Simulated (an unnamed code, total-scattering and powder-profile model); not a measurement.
**Zn₂CdBi₂: G(r) from the structure**

Space group P-3m1 (no. 164), a = 4.4153 Å, c = 7.7171 Å.

```
site  atom    x    y       z
  2d    Bi  2/3  1/3  0.7626
  1a    Cd    0    0       0
  2d    Zn  2/3  1/3  0.4005
```

The structure is made up (other elements in a known structure type) and was relaxed with DFT (r2SCAN) in that symmetry; it need not be stable.

G(r) = 4πr[ρ(r) − ρ₀] is calculated in real space: each pair gives a Gaussian of variance (Ui + Uj)(1 − δ₂/r² + Qbroad²r²) and weight bi bj/⟨b⟩², damped by exp(−(Qdamp r)²/2) and cut at Qmax. Settings: X-ray weights (bi = Z), Uiso Bi 0.0035, Cd 0.005, Zn 0.0061 Å², Qmax 30 Å⁻¹, Qdamp 0.02 Å⁻¹, Qbroad 0.01 Å⁻¹, δ₂ 2.5 Å², r up to 10.0 Å.

Q: Where are the maxima of G(r), and which pairs make the first ones?

| maximum (Å) | G (Å⁻²) | heaviest pairs near it |
| --- | --- | --- |
| 2.84 | 3.2 | Bi–Zn 2.795 to 2.843 Å, 4 per Bi on average |
| 3.13 | 3.6 | Bi–Cd 3.139 Å, 3 per Bi on average |
| 3.99 | -0.8 | Cd–Zn 4.006 Å, 6 per Cd on average |

Weights bi bj/⟨b⟩² an atom pair: Bi–Bi 2.29, Bi–Cd 1.33, Bi–Zn 0.83, Cd–Cd 0.77, Cd–Zn 0.48, Zn–Zn 0.30.

Further pairs under 3.3 Å, not among the heaviest above: Zn–Zn 2.976 Å, 3 per Zn.

Maxima of clear prominence from the shortest distance on, r in Å (G in Å⁻²): 2.84 (3.2), 3.13 (3.6), 3.99 (-0.8), 4.43 (8.3), 4.79 (0.7), 5.27 (3.7), 6.52 (1.7), 6.94 (4.0), 7.69 (6.1), 8.16 (0.0), 8.89 (8.5), 9.32 (4.1).

r in Å, G in Å⁻²: 0.90 -0.5, 1.00 -0.5, 1.10 -0.5, 1.20 -0.6, 1.30 -0.6, 1.40 -0.7, 1.50 -0.7, 1.60 -0.8, 1.70 -0.8, 1.80 -0.9, 1.90 -0.9, 2.00 -1.0, 2.10 -1.0, 2.20 -1.1, 2.30 -1.1, 2.40 -1.2, 2.50 -1.2, 2.60 -1.2, 2.70 0.1, 2.80 2.8, 2.90 2.3, 3.00 0.7, 3.10 3.3, 3.20 2.3, 3.30 -0.9, 3.40 -1.6, 3.50 -1.7, 3.60 -1.8, 3.70 -1.7, 3.80 -1.7, 3.90 -1.2, 4.00 -0.8, 4.10 -1.2, 4.20 -1.6, 4.30 1.3, 4.40 7.7, 4.50 5.3, 4.60 -0.9, 4.70 -0.5, 4.80 0.7, 4.90 -0.6, 5.00 -1.8, 5.10 -0.3, 5.20 2.8, 5.30 3.5, 5.40 1.6, 5.50 -0.6, 5.60 -2.4, 5.70 -2.6, 5.80 -2.6, 5.90 -2.2, 6.00 -2.2, 6.10 -2.4, 6.20 -1.4, 6.30 0.1, 6.40 0.8, 6.50 1.6, 6.60 1.0, 6.70 -0.4, 6.80 0.7, 6.90 3.5, 7.00 3.1, 7.10 -1.0, 7.20 -3.0, 7.30 -2.9, 7.40 -2.2, 7.50 -1.4, 7.60 3.4, 7.70 6.1, 7.80 3.3, 7.90 0.7, 8.00 -1.6, 8.10 -0.7, 8.20 -0.2, 8.30 -2.2, 8.40 -3.6, 8.50 -4.0, 8.60 -3.9, 8.70 -2.3, 8.80 4.3, 8.90 8.5, 9.00 3.5, 9.10 -0.1, 9.20 1.3, 9.30 4.0, 9.40 2.1, 9.50 -2.3, 9.60 -3.5, 9.70 -3.3, 9.80 -1.7, 9.90 0.1, 10.00 0.2

Partial contributions at the maxima (each with its share of the baseline):

```csv
r (Å),Bi-Bi,Bi-Cd,Bi-Zn,Cd-Cd,Cd-Zn,Zn-Zn
2.85,-0.5,-0.2,3.9,0.0,-0.1,0.1
3.15,-0.6,4.6,-0.4,0.0,-0.1,0.0
4.00,-0.7,-0.4,-0.5,-0.1,1.0,-0.1
4.45,7.9,-0.4,-0.6,0.8,-0.2,0.5
4.80,1.9,-0.5,-0.4,-0.1,-0.2,-0.1
5.25,-0.9,-0.1,4.0,-0.1,0.6,0.1
6.50,0.9,0.8,0.4,-0.1,-0.2,-0.1
6.95,-1.2,2.9,1.9,-0.1,0.3,0.2
7.70,6.2,0.4,-1.0,0.5,-0.2,0.2
8.15,-1.3,-0.8,1.7,-0.1,0.7,-0.1
8.90,6.3,1.7,-0.9,1.0,-0.3,0.6
9.30,-1.6,1.2,4.7,-0.1,-0.3,0.2
```

The run (unnamed code, cell relaxation, r2SCAN, Zn2CdBi2, 5 atoms, k-mesh 7×7×4, cutoff 500 eV) took 39 s on 4 threads of Arm Neoverse V2, shared host.

[Logs are printed without paths, hosts, clocks, repeated set-up lines and the standing remarks that a program may print on its own settings, such as how far it seeks lower states.]

[A formula made up here can match a known compound.]
